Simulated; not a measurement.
Entries from a set of simulations; values are calculated unless marked as measured.

```
1T-SrBrI bilayer (like faces together) in a perpendicular field
1.0
     4.65746    0.00000    0.00000
    -2.32873    4.03348    0.00000
     0.00000    0.00000   27.52652
I Sr Br
2 2 2
Direct
  0.66667 0.33333 0.32696
  0.00000 0.00000 0.67304
  0.00000 0.00000 0.39487
  0.33333 0.66667 0.60513
  0.33333 0.66667 0.44859
  0.66667 0.33333 0.55161
# method: plane-wave DFT, PBE-D3(BJ), built-in PAW (and 4 further levels or steps)
# program: unnamed code
# settings of one run: cutoff 420 eV, 12×12×1 k-mesh, smearing width 0.05 eV, 2 layers, stack 1T-SrBrI bilayer (like faces together), PAW set soft 2
# cost: 13 runs, 10 min in all on 4 threads of Intel Xeon Platinum 8488C (Sapphire Rapids), shared host (the runs of this entry)
# notes: The program’s warnings: xc potential rough in thin density. Semilocal functionals give gaps that are too small, and excitons are not included. The field series itself is without spin-orbit coupling.
# gap without field: 4.25 eV
# ionisation energy, upper face: 7.02 eV
# electron affinity, upper face: 2.77 eV
# step between the vacuum levels: 0.158 eV
# equivalent conductor thickness, atoms held: 8.95 Å
# equivalent conductor thickness, atoms relaxed: 10.1 Å
# largest split over 2k that stays linear in k at -0.2 V/Å: 0.217 eV Å
```

[Logs are printed without paths, hosts, clocks, repeated set-up lines and the standing remarks that a program may print on its own settings, such as how far it seeks lower states.]

[Hosts, paths, dates, database ids (printed as entryN), source tags and the programs' standing remarks are cut or masked in the printed files.]

[Maps of the electrostatic potential energy from the program leave out the sawtooth potential of an applied field or a dipole correction, so their vacuum need not be flat; planar profiles and work functions include it.]
